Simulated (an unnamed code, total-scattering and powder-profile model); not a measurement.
# Cell from a noisy scan: HgMo3

Simulated profile: kinematic lines, pseudo-Voigt shape with a Gaussian part from the instrument and a Lorentzian part 0.9λ/(D cos θ) + 4ε tan θ from the sample; no absorption or asymmetry.

Set-up: X-rays of λ = 0.8266 Å; 2° to 60° in steps of 0.005°; instrument width H² = U tan²θ + V tan θ + W with U = 0.00224, V = -0.000164, W = 0.000167 deg²; strongest peak 30000 counts, Poisson noise, background 1 % of it at low angle. The phase is pure HgMo3. The structure is made up (other elements in a known structure type) and was relaxed with DFT (r2SCAN) in that symmetry; it need not be stable. Peaks picked from the smoothed scan:

```tsv
2θ (°)	height	FWHM (°)
11.788	12.7	0.172
16.695	11.2	0.174
20.488	100.0	0.175
23.699	48.6	0.175
26.546	6.4	0.177
29.135	4.9	0.176
33.766	29.4	0.181
35.881	3.1	0.170
37.892	2.0	0.175
39.818	31.8	0.184
41.668	8.9	0.181
43.464	1.2	0.181
45.189	2.0	0.191
48.492	3.4	0.193
50.092	1.3	0.192
51.648	0.9	0.186
53.172	9.0	0.197
54.664	7.9	0.196
56.148	0.8	0.186
```

Picked widths are read at half the prominence, so those of peaks with close neighbours or at the end of the range are artefacts.

Q: What cell do the peaks give, and how far can it be trusted?

On cubic axes (1/d² = (h² + k² + l²)/a²) the peaks free of neighbours at other d are 11.788° = 100, 16.695° = 110, 20.488° = 111, 23.699° = 200, 26.546° = 210, 29.135° = 211, 33.766° = 220, 35.881° = 221+300, 37.892° = 310, 39.818° = 311, 41.668° = 222, 45.189° = 321, 48.492° = 400, 53.172° = 331, 54.664° = 420. Least squares on the picked positions gives a = 4.0254 Å, r.m.s. 0.0023° in 2θ. The other picked peaks are weak, overlap or lie at the end of the range, and are left out of the fit.

The simulation used a = 4.0254 Å in Pm-3m, with crystallites of 25 nm; 20 lines above 0.2 % of the strongest lie in the range and 19 maxima were picked. The fitted edges miss the true ones by up to 0.0000 Å.

In the true structure no condition holds for general hkl: the lattice is primitive. The space group sets no further condition on zones or rows. Absences alone leave P23, Pm-3, P432, P-43m and Pm-3m; intensities must choose among them.

Cost of the run (unnamed code, cell relaxation, r2SCAN, HgMo3, 4 atoms, k-mesh 7×7×7, cutoff 500 eV): 7.9 s of wall time on 4 threads of Arm Neoverse V2, shared host.

[Logs are printed without paths, hosts, clocks, repeated set-up lines and the standing remarks that a program may print on its own settings, such as how far it seeks lower states.]

[A formula made up here can match a known compound.]
